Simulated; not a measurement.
# The perfect Sn wire along [100], 9 atoms a period, H-terminated

What gap, if any, does the Sn wire along [100], 9 atoms a period, H-terminated have, and how does it change with the functional?

Main program and level: unnamed code; DFT PBE, plane waves, PAW; relaxation of a wire's period; PAW set soft_1, in the first sound run; inputs show where later runs differ.

## (1) The starting structure

The cell holds 21 atoms: 9 Sn and 12 H. Its edges and angles: a = 15.471 Å, b = 15.471 Å, c = 6.650 Å, α = 90.0°, β = 90.0°, γ = 90.0°. Vacuum lies along a and b. The structure's axis is c.

## (2) The relaxed wire

Band widths follow the bond lengths, so the wire is relaxed first. The atoms and the third cell vector are free; the box across stays fixed as vacuum. A Fermi-Dirac smearing is set since the result may be a metal. The pressure printed is a third of the stress's trace over the whole box, vacuum included; only the stress along the axis is relaxed.

The input, input.yaml:

```yaml
crystal:
  lattice:
    - [15.471, 0.0, 0.0]
    - [0.0, 15.471, 0.0]
    - [0.0, 0.0, 6.65]
  atoms:
    - { symbol: Sn, position: [0.392532026, 0.392532026, 0.0] }
    - { symbol: Sn, position: [0.60745026, 0.60745026, 0.0] }
    - { symbol: H, position: [0.327225131, 0.327225131, 0.151934281] }
    - { symbol: H, position: [0.672757155, 0.672757155, 0.151934281] }
    - { symbol: Sn, position: [0.499991143, 0.499991143, 0.25] }
    - { symbol: H, position: [0.327225131, 0.672757155, 0.348065719] }
    - { symbol: H, position: [0.672757155, 0.327225131, 0.348065719] }
    - { symbol: Sn, position: [0.392532026, 0.60745026, 0.5] }
    - { symbol: Sn, position: [0.60745026, 0.392532026, 0.5] }
    - { symbol: H, position: [0.219766014, 0.434684248, 0.598065719] }
    - { symbol: H, position: [0.434684248, 0.219766014, 0.598065719] }
    - { symbol: H, position: [0.565298038, 0.780216272, 0.598065719] }
    - { symbol: H, position: [0.780216272, 0.565298038, 0.598065719] }
    - { symbol: Sn, position: [0.285072909, 0.499991143, 0.75] }
    - { symbol: Sn, position: [0.499991143, 0.285072909, 0.75] }
    - { symbol: Sn, position: [0.499991143, 0.714909377, 0.75] }
    - { symbol: Sn, position: [0.714909377, 0.499991143, 0.75] }
    - { symbol: H, position: [0.219766014, 0.565298038, 0.901934281] }
    - { symbol: H, position: [0.434684248, 0.780216272, 0.901934281] }
    - { symbol: H, position: [0.565298038, 0.219766014, 0.901934281] }
    - { symbol: H, position: [0.780216272, 0.434684248, 0.901934281] }
kpoints:
  mp_grid: { grid: [1, 1, 13] }
scf:
  occupations: { method: fermi_dirac, width: 0.05 }
hamiltonian:
  xc: pbe
  pseudopotentials: { kind: paw, paw: { folder: soft_1 } }
relax:
  cell: { fix: [a, b, alpha, beta, gamma] }
  max_steps: 45
  f_tol: 0.03
```

On the command line:

```sh
$ dft run input.yaml --threads 4 --pin off --max-ram 16384MiB --backend cpu --events-out ev --progress --plain --runs-dir out
```

Numbers of over 12 decimals in the logs are rounded to 6 here.

The program printed:

```text
Engine: dft, aarch64-unknown-linux-gnu
Pseudopotentials: kind: paw
Pseudopotential: Sn, paw, valence charge 14, recommended cutoff 420 eV (normal), soft_1/Sn.paw
Pseudopotential: H, paw, valence charge 1, recommended cutoff 420 eV (normal), soft_1/H.paw
Functional definition: PBE
  parameter kappa = 0.804
  parameter beta = 0.066725
  exchange = pbe_x(kappa = kappa, mu = beta*pi^2/3)
  correlation = pbe_c(beta = beta)
Crystal: 21 atoms, lattice volume = 1591.690 Å³
Basis set: ecut = 420 eV, 31067 PW (Γ), exchange–correlation on 216×216×90 points (8 copies of the dense FFT grid, shifted against one another)
Bands: 90, of which v1, the nominal top of the filled ones, is band 69 counted from 1 (68 counted from 0)
Symmetry: 8 space group operations
Space group: P-42m (ITA 111), of the structure as read, at distance tolerance 1.2e-4 Å
k-points: 7 of 13
Non-local potential: Sn, projectors of the file, l = 0: 2, l = 1: 2, l = 2: 2, l = 3: 1
Non-local potential: H, projectors of the file, l = 0: 2, l = 1: 1
PAW form: soft (Blöchl's): semilocal exchange-correlation on the pseudo side does not see the compensation charge
PAW one-centre angular grid: Sn, 590 points (default); XC on 64 Gauss nodes
PAW one-centre angular grid: H, 110 points (default); XC on 64 Gauss nodes
Initial density: superposition of atomic densities (neutral atoms: chi_scale 0, normalization atom)
Initial wavefunctions: pseudopotential atomic-orbital guess
Functional: x = pbe(κ = 0.804, μ = 0.219515), c = pbe(β = 0.066725)
SCF iter   1: F=—  HF=-54407.217614 eV  |F-HF|=—  |Δ(HF+E_count)|=         —  Δρ=2.59e-2  dr2=1.09e1  ethr=3.10e-3  ⟨swp⟩=8.0  Hψ=3114  notcnv=0  defer=7
preconditioner: auto → Resta (q_TF=auto, 1.815 Å⁻¹)  ε∞=1.6  [insulator: Δε(μ)=2.448 eV  Ē_g=8.205 eV  σ=0.050 eV  W_gap=1.00  n_scr=150 (ndim 8)  ℏωp=6.4 eV  f_vac=0.628  D(μ)=0.00/eV (n_scr^D=0)  ε∞_Penn≈1.6  vacuum switching on, ρ_ref=4.9e-3 e/Å³]
SCF iter   2: F=—  HF=-54404.401914 eV  |F-HF|=—  |Δ(HF+E_count)|=    2.82e0  Δρ=9.08e-3  dr2=1.79e0  ethr=3.10e-3  ⟨swp⟩=4.0  Hψ=1003  notcnv=0  defer=95
SCF iter   3: F=—  HF=-54404.016937 eV  |F-HF|=—  |Δ(HF+E_count)|=   3.85e-1  Δρ=3.16e-3  dr2=4.10e-1  ethr=1.30e-3  ⟨swp⟩=4.0  Hψ=895  notcnv=0  defer=95
SCF iter   4: F=—  HF=-54403.936849 eV  |F-HF|=—  |Δ(HF+E_count)|=   8.01e-2  Δρ=9.00e-4  dr2=1.62e-2  ethr=2.97e-4  ⟨swp⟩=3.9  Hψ=994  notcnv=0  defer=96
SCF iter   5: F=—  HF=-54403.938773 eV  |F-HF|=—  |Δ(HF+E_count)|=   1.92e-3  Δρ=3.29e-4  dr2=1.53e-3  ethr=1.17e-5  ⟨swp⟩=2.4  Hψ=937  notcnv=0  defer=96
SCF iter   6: F=—  HF=-54403.939606 eV  |F-HF|=—  |Δ(HF+E_count)|=   8.33e-4  Δρ=9.09e-5  dr2=1.34e-4  ethr=1.11e-6  ⟨swp⟩=2.0  Hψ=702  notcnv=0  defer=96
SCF iter   7: F=—  HF=-54403.939739 eV  |F-HF|=—  |Δ(HF+E_count)|=   1.33e-4  Δρ=1.47e-5  dr2=3.61e-6  ethr=9.75e-8  ⟨swp⟩=2.0  Hψ=702  notcnv=0  defer=96
SCF iter   8: F=—  HF=-54403.939869 eV  |F-HF|=—  |Δ(HF+E_count)|=   1.30e-4  Δρ=4.02e-6  dr2=3.06e-7  ethr=2.62e-9  ⟨swp⟩=2.0  Hψ=1057  notcnv=0  defer=96
SCF iter   9: F=-54403.939870 eV  HF=-54403.939870 eV  |F-HF|=6.73e-9  |Δ(HF+E_count)|=   7.15e-7  Δρ=1.07e-6  dr2=2.65e-8  ethr=7.25e-11  ⟨swp⟩=5.4  Hψ=2025  notcnv=0
SCF 1 converged in 9 iterations: F = -54403.939870 eV  dr2 = 2.65e-8
  greatest PAW one-centre occupation: 0.991 electrons in one spin orbital (limit 2), on the Sn atom at site 16 (counted from 0), in its partial waves of l = 2
relax step   1: F+E_penalty+E_count = -54403.93986995 eV  Δ(F+E_penalty+E_count) = +0.000e0 eV  max|allowed force component| = 1.820e-1 eV/Å  Δτ_max = 0.0000 Å  P = -0.409 GPa  Ω = 1591.690 Å³  fix = [a, b, alpha, beta, gamma]  reactions: a -0.413, b -0.413 GPa  (9 SCF iters, dr2 threshold 1.00e-7 eV, accepted)
Crystal: 21 atoms, lattice volume = 1577.340 Å³
Basis set: ecut = 420 eV, 30771 PW (Γ), exchange–correlation on 216×216×90 points (8 copies of the dense FFT grid, shifted against one another)
Initial density: handed on by an earlier stage of this run
Initial wavefunctions: those handed on with the density
iter 1 solved again at ethr=3.91e-4 eV; its pass at ethr=3.10e-3 eV (dr2=5.40e-1 eV) is discarded
SCF iter   1: F=—  HF=-54403.610238 eV  |F-HF|=—  |Δ(HF+E_count)|=         —  Δρ=7.17e-3  dr2=5.40e-1  ethr=3.91e-4  ⟨swp⟩=4.4  Hψ=3279  notcnv=0
preconditioner: auto → Resta (q_TF=auto, 1.818 Å⁻¹)  ε∞=1.6  [insulator: Δε(μ)=2.981 eV  Ē_g=8.214 eV  σ=0.050 eV  W_gap=1.00  n_scr=158 (ndim 8)  ℏωp=6.5 eV  f_vac=0.693  D(μ)=0.00/eV (n_scr^D=0)  ε∞_Penn≈1.6  vacuum switching on, ρ_ref=4.9e-3 e/Å³]
SCF iter   2: F=—  HF=-54403.548210 eV  |F-HF|=—  |Δ(HF+E_count)|=   6.20e-2  Δρ=3.38e-3  dr2=1.09e-1  ethr=3.91e-4  ⟨swp⟩=3.1  Hψ=834  notcnv=0
SCF iter   3: F=—  HF=-54403.546679 eV  |F-HF|=—  |Δ(HF+E_count)|=   1.53e-3  Δρ=7.45e-4  dr2=1.72e-2  ethr=7.91e-5  ⟨swp⟩=2.9  Hψ=952  notcnv=0
SCF iter   4: F=—  HF=-54403.543760 eV  |F-HF|=—  |Δ(HF+E_count)|=   2.92e-3  Δρ=1.43e-4  dr2=6.15e-4  ethr=1.24e-5  ⟨swp⟩=2.3  Hψ=890  notcnv=0  defer=1
SCF iter   5: F=—  HF=-54403.543910 eV  |F-HF|=—  |Δ(HF+E_count)|=   1.50e-4  Δρ=5.22e-5  dr2=5.88e-5  ethr=4.45e-7  ⟨swp⟩=2.0  Hψ=768  notcnv=0  defer=1
SCF iter   6: F=—  HF=-54403.543940 eV  |F-HF|=—  |Δ(HF+E_count)|=   3.01e-5  Δρ=1.43e-5  dr2=7.33e-6  ethr=4.26e-8  ⟨swp⟩=2.3  Hψ=986  notcnv=0  defer=1
SCF iter   7: F=-54403.543941 eV  HF=-54403.543941 eV  |F-HF|=5.55e-7  |Δ(HF+E_count)|=   8.00e-7  Δρ=6.00e-6  dr2=4.37e-7  ethr=1.50e-9  ⟨swp⟩=5.9  Hψ=2106  notcnv=0
SCF 2 converged in 7 iterations: F = -54403.543941 eV  dr2 = 4.37e-7
  greatest PAW one-centre occupation: 0.990 electrons in one spin orbital (limit 2), on the Sn atom at site 4 (counted from 0), in its partial waves of l = 2
relax step   2: F+E_penalty+E_count = -54403.54394148 eV  Δ(F+E_penalty+E_count) = +3.959e-1 eV  max|allowed force component| = 1.235e0 eV/Å  Δτ_max = 0.1928 Å  P = +0.647 GPa  Ω = 1577.340 Å³  energy of the carried Pulay correction = +1.138e-3 eV  fix = [a, b, alpha, beta, gamma]  (7 SCF iters, dr2 threshold 2.07e-6 eV, rejected (line search))
Crystal: 21 atoms, lattice volume = 1586.269 Å³
Basis set: ecut = 420 eV, 30931 PW (Γ), exchange–correlation on 216×216×90 points (8 copies of the dense FFT grid, shifted against one another)
iter 1 solved again at ethr=2.41e-4 eV; its pass at ethr=3.10e-3 eV (dr2=3.33e-1 eV) is discarded
SCF iter   1: F=—  HF=-54404.099902 eV  |F-HF|=—  |Δ(HF+E_count)|=         —  Δρ=5.51e-3  dr2=3.33e-1  ethr=2.41e-4  ⟨swp⟩=4.1  Hψ=3327  notcnv=0
[...]
SCF 3 converged in 10 iterations: F = -54404.040473 eV  dr2 = 1.59e-10
  greatest PAW one-centre occupation: 0.991 electrons in one spin orbital (limit 2), on the Sn atom at site 13 (counted from 0), in its partial waves of l = 2
relax step   3: F+E_penalty+E_count = -54404.04047304 eV  Δ(F+E_penalty+E_count) = -1.006e-1 eV  max|allowed force component| = 7.056e-2 eV/Å  Δτ_max = 0.0531 Å  P = -0.055 GPa  Ω = 1586.269 Å³  energy of the carried Pulay correction = +4.287e-4 eV  fix = [a, b, alpha, beta, gamma]  reactions: a -0.053, b -0.053 GPa  (10 SCF iters, accepted)
[...]
relax step   4: F+E_penalty+E_count = -54404.04298954 eV  Δ(F+E_penalty+E_count) = -2.516e-3 eV  max|allowed force component| = 3.973e-2 eV/Å  Δτ_max = 0.0267 Å  P = -0.006 GPa  Ω = 1581.946 Å³  energy of the carried Pulay correction = +7.716e-4 eV  fix = [a, b, alpha, beta, gamma]  reactions: a -0.010, b -0.010 GPa  (6 SCF iters, dr2 threshold 3.11e-7 eV, accepted)
[...]
relax step   5: F+E_penalty+E_count = -54404.04607163 eV  Δ(F+E_penalty+E_count) = -3.082e-3 eV  max|allowed force component| = 3.556e-3 eV/Å  Δτ_max = 0.0159 Å  P = -0.003 GPa  Ω = 1580.650 Å³  energy of the carried Pulay correction = +8.747e-4 eV  fix = [a, b, alpha, beta, gamma]  reactions: a -0.004, b -0.004 GPa  (6 SCF iters, dr2 threshold 9.87e-8 eV, accepted)
Initial wavefunctions: pseudopotential atomic-orbital guess (no wavefunctions were taken with the density)
iter 1 solved again at ethr=6.07e-7 eV; its pass at ethr=3.10e-3 eV (dr2=8.38e-4 eV) is discarded
SCF iter   1: F=—  HF=-54404.045079 eV  |F-HF|=—  |Δ(HF+E_count)|=         —  Δρ=7.20e-6  dr2=1.52e-7  ethr=6.07e-7  ⟨swp⟩=4.0  Hψ=5045  notcnv=0
eigensolver tolerance schedule: the retry pair's looser diagonalisation over-reported the residual by 5497.97 of it (diagonalisation noise at an unbounded share of the residual, at the tolerance the schedule requests for it); recorded, not acted on — ethr = c·dr2/N_el stays at c = 1.0e-1
preconditioner: auto → Resta (q_TF=auto, 1.817 Å⁻¹)  ε∞=1.7  [insulator: Δε(μ)=2.980 eV  Ē_g=7.966 eV  σ=0.050 eV  W_gap=1.00  n_scr=158 (ndim 8)  ℏωp=6.5 eV  f_vac=0.678  D(μ)=0.00/eV (n_scr^D=0)  ε∞_Penn≈1.7  vacuum switching on, ρ_ref=4.6e-3 e/Å³]
SCF iter   2: F=—  HF=-54404.045201 eV  |F-HF|=—  |Δ(HF+E_count)|=   1.21e-4  Δρ=3.70e-6  dr2=4.45e-8  ethr=1.10e-10  ⟨swp⟩=3.6  Hψ=1318  notcnv=0
SCF iter   3: F=—  HF=-54404.045201 eV  |F-HF|=—  |Δ(HF+E_count)|=   1.18e-7  Δρ=1.88e-6  dr2=8.95e-9  ethr=3.23e-11  ⟨swp⟩=2.9  Hψ=1068  notcnv=0
SCF iter   4: F=—  HF=-54404.045201 eV  |F-HF|=—  |Δ(HF+E_count)|=   4.35e-8  Δρ=2.10e-7  dr2=1.45e-9  ethr=6.49e-12  ⟨swp⟩=3.0  Hψ=1151  notcnv=0
SCF iter   5: F=-54404.045201 eV  HF=-54404.045201 eV  |F-HF|=1.46e-11  |Δ(HF+E_count)|=  3.78e-10  Δρ=6.95e-8  dr2=1.24e-10  ethr=1.00e-12  ⟨swp⟩=3.3  Hψ=2548  notcnv=0
SCF 6 converged in 5 iterations: F = -54404.045201 eV  dr2 = 1.24e-10
  greatest PAW one-centre occupation: 0.990 electrons in one spin orbital (limit 2), on the Sn atom at site 13 (counted from 0), in its partial waves of l = 2
relax step   6: F+E_penalty+E_count = -54404.04520087 eV  Δ(F+E_penalty+E_count) = +8.708e-4 eV  max|allowed force component| = 3.540e-3 eV/Å  Δτ_max = 0.0000 Å  P = -0.004 GPa  Ω = 1580.650 Å³  fix = [a, b, alpha, beta, gamma]  reactions: a -0.004, b -0.004 GPa  stress off target by 1.80e-3 GPa on what of the cell is left free  SCF on the basis re-selected at this cell (its energy is not comparable with the rows above)  (5 SCF iters)
basis re-selected at this cell: Δ(F+E_penalty+E_count) = +8.708e-4 eV, ΔP = -0.000 GPa vs the last step (what re-selecting the basis moved, of the pressure what is left beyond the Pulay correction that the steps carried, after the strain that the cell walked since its last selection, with what the two solves' SCF thresholds leave and, on support functions, any second-order correction that the steps lacked; it is no m [...]
SCF converged after 5 iterations
Free energy (F): -54404.045201 eV
Harris-Foulkes:  -54404.045201 eV  (|F-HF|=1.46e-11)
Internal energy: -54404.045201 eV  (E = F + TS)
E sigma→0 (E₀):  -54404.045201 eV
Fermi energy:    -1.876616 eV
--- Per-component energies (eV) ---
  E_band       = -2405.864889
  E_kinetic    = 1662.172259
  E_local      = -45618.912608  (includes V_loc(G=0)·N_el)
  E_nonlocal   = 1311.116407
  E_hartree    = 22010.376882
  E_xc         = -1226.670794
  E_vxc        = -843.421020  (∫ρ·V_xc dr)
  E_paw        = -39342.049276  (= ΣΔE_a)
  E_vpaw       = -2937.563643  (= ΣTr[D̂ρ^β])
  E_aug_tail   = -0.008046  (compensation charges beyond the density's cutoff)
  E_ewald      = 6799.929975
  E_smearing   = -0.000000  (= −TS)
  E_closure    = 0.000000  (closes the sum)
  Σ components = -54404.045201   (vs F -54404.045201, Δ=0.00e0)
--- Forces (eV/Å), atoms counted from 1 ---
  atom   1  Sn    -0.00353989    -0.00353989     0.00037018
  atom   2  Sn     0.00353989     0.00353989     0.00037018
  atom   3  H      0.00156966     0.00156966     0.00118429
  atom   4  H     -0.00156966    -0.00156966     0.00118429
  atom   5  Sn     0.00000000     0.00000000     0.00000000
  atom   6  H      0.00156966    -0.00156966    -0.00118429
  atom   7  H     -0.00156966     0.00156966    -0.00118429
  atom   8  Sn    -0.00353989     0.00353989    -0.00037018
  atom   9  Sn     0.00353989    -0.00353989    -0.00037018
  atom  10  H      0.00318919    -0.00016244    -0.00023543
  atom  11  H     -0.00016244     0.00318919    -0.00023543
  atom  12  H      0.00016244    -0.00318919    -0.00023543
  atom  13  H     -0.00318919     0.00016244    -0.00023543
  atom  14  Sn    -0.00104072     0.00000000     0.00000000
  atom  15  Sn    -0.00000000    -0.00104072     0.00000000
  atom  16  Sn    -0.00000000     0.00104072     0.00000000
  atom  17  Sn     0.00104072     0.00000000     0.00000000
  atom  18  H      0.00318919     0.00016244     0.00023543
  atom  19  H     -0.00016244    -0.00318919     0.00023543
  atom  20  H      0.00016244     0.00318919     0.00023543
  atom  21  H     -0.00318919    -0.00016244     0.00023543
  max |Σ_I F_I| component: 1.08e-19 eV/Å
--- Stress (GPa, compression-positive) ---
       -0.004452       0.000000       0.000000
        0.000000      -0.004452      -0.000000
        0.000000      -0.000000      -0.001798
  P = ⅓ Tr σ = -0.0036 GPa (-0.036 kbar)
--- Relaxed structure (5 steps of the walk, 4 accepted, 1 SCFs on fresh bases) ---
  F+E_penalty+E_count = -54404.04520087 eV   max|allowed force component| = 3.540e-3 eV/Å   (the final SCF, on the basis selected at the relaxed cell)
  cell:  # Å, volume = 1580.6496 Å³
    - [15.471, 0.0, 0.0]
    - [0.0, 15.471, 0]
    - [0.0, 0, 6.603875]
  atoms:
    - { symbol: Sn, position: [0.394866, 0.394866, -0.00282301] }
    - { symbol: Sn, position: [0.605116, 0.605116, -0.00282301] }
    - { symbol: H, position: [0.330204, 0.330204, 0.150128] }
    - { symbol: H, position: [0.669778, 0.669778, 0.150128] }
    - { symbol: Sn, position: [0.499991, 0.499991, 0.25] }
    - { symbol: H, position: [0.330204, 0.669778, 0.349872] }
    - { symbol: H, position: [0.669778, 0.330204, 0.349872] }
    - { symbol: Sn, position: [0.394866, 0.605116, 0.502823] }
    - { symbol: Sn, position: [0.605116, 0.394866, 0.502823] }
    - { symbol: H, position: [0.222305, 0.436334, 0.601230] }
    - { symbol: H, position: [0.436334, 0.222305, 0.601230] }
    - { symbol: H, position: [0.563649, 0.777677, 0.601230] }
    - { symbol: H, position: [0.777677, 0.563649, 0.601230] }
    - { symbol: Sn, position: [0.288968, 0.499991, 0.75] }
    - { symbol: Sn, position: [0.499991, 0.288968, 0.75] }
    - { symbol: Sn, position: [0.499991, 0.711015, 0.75] }
    - { symbol: Sn, position: [0.711015, 0.499991, 0.75] }
    - { symbol: H, position: [0.222305, 0.563649, 0.898770] }
    - { symbol: H, position: [0.436334, 0.777677, 0.898770] }
    - { symbol: H, position: [0.563649, 0.222305, 0.898770] }
    - { symbol: H, position: [0.777677, 0.436334, 0.898770] }
```

The job ended after 2.5 min (4 threads of Arm Neoverse V1, shared host; peak memory 2.9 GiB).

Relaxation path:

| step | energy less that of the first step (eV) | largest force component (eV/Å) | pressure (GPa) | volume (Å³) |
| --- | --- | --- | --- | --- |
| 1 | 0.0000 | 0.1820 | -0.41 | 1591.69 |
| 2 | 0.3959 | 1.2355 | 0.65 | 1577.34 |
| 3 | -0.1006 | 0.0706 | -0.06 | 1586.27 |
| 4 | -0.1031 | 0.0397 | -0.01 | 1581.95 |
| 5 | -0.1062 | 0.0036 | 0.00 | 1580.65 |
| 6* | -0.1053 | 0.0035 | 0.00 | 1580.65 |

Relaxation steps marked * repeat the geometry before them on a plane-wave basis chosen anew for their cell, so energy and pressure can jump there. Relaxation step 2 was tried and not accepted.

Forces are held to the 8 operations that the run works with; a distortion that breaks them can't arise in this run.

| cell as run | before | after | change |
| --- | --- | --- | --- |
| c (Å) | 6.650 | 6.604 | -0.7 % |

The atoms that moved most (Å, along periodic axes as changes of fractional coordinates times the final cell, across vacuum about the mean position):

| atom | dx | dy | dz | length |
| --- | --- | --- | --- | --- |
| H4 | -0.046 | -0.046 | -0.012 | 0.066 |
| H6 | 0.046 | -0.046 | 0.012 | 0.066 |
| H7 | -0.046 | 0.046 | 0.012 | 0.066 |
| H3 | 0.046 | 0.046 | -0.012 | 0.066 |
| Sn16 | 0.000 | -0.060 | 0.000 | 0.060 |
| Sn17 | -0.060 | 0.000 | 0.000 | 0.060 |
| Sn15 | 0.000 | 0.060 | 0.000 | 0.060 |
| Sn14 | 0.060 | 0.000 | 0.000 | 0.060 |

The relaxed structure:

```cif
data_structure
_symmetry_space_group_name_H-M 'P 1'
_symmetry_Int_Tables_number 1
_cell_length_a 15.4710
_cell_length_b 15.4710
_cell_length_c 6.6039
_cell_angle_alpha 90.000
_cell_angle_beta 90.000
_cell_angle_gamma 90.000
_cell_volume 1580.65
loop_
_atom_site_label
_atom_site_type_symbol
_atom_site_fract_x
_atom_site_fract_y
_atom_site_fract_z
_atom_site_occupancy
Sn1 Sn 0.39487 0.39487 0.99718 1
Sn2 Sn 0.60512 0.60512 0.99718 1
H3 H 0.33020 0.33020 0.15013 1
H4 H 0.66978 0.66978 0.15013 1
Sn5 Sn 0.49999 0.49999 0.25000 1
H6 H 0.33020 0.66978 0.34987 1
H7 H 0.66978 0.33020 0.34987 1
Sn8 Sn 0.39487 0.60512 0.50282 1
Sn9 Sn 0.60512 0.39487 0.50282 1
H10 H 0.22231 0.43633 0.60123 1
H11 H 0.43633 0.22231 0.60123 1
H12 H 0.56365 0.77768 0.60123 1
H13 H 0.77768 0.56365 0.60123 1
Sn14 Sn 0.28897 0.49999 0.75000 1
Sn15 Sn 0.49999 0.28897 0.75000 1
Sn16 Sn 0.49999 0.71101 0.75000 1
Sn17 Sn 0.71101 0.49999 0.75000 1
H18 H 0.22231 0.56365 0.89877 1
H19 H 0.43633 0.77768 0.89877 1
H20 H 0.56365 0.22231 0.89877 1
H21 H 0.77768 0.43633 0.89877 1
```

Numbers from this step:

```yaml
cell_length_along_the_wire: 6.604 Å
```

The cell's length comes to 6.604 Å with spin left out.

[end of part 1 of 2]

[Logs are printed without paths, hosts, clocks, repeated set-up lines and the standing remarks that a program may print on its own settings, such as how far it seeks lower states.]

[Hosts, paths, dates, database ids (printed as entryN), source tags and the programs' standing remarks are cut or masked in the printed files.]
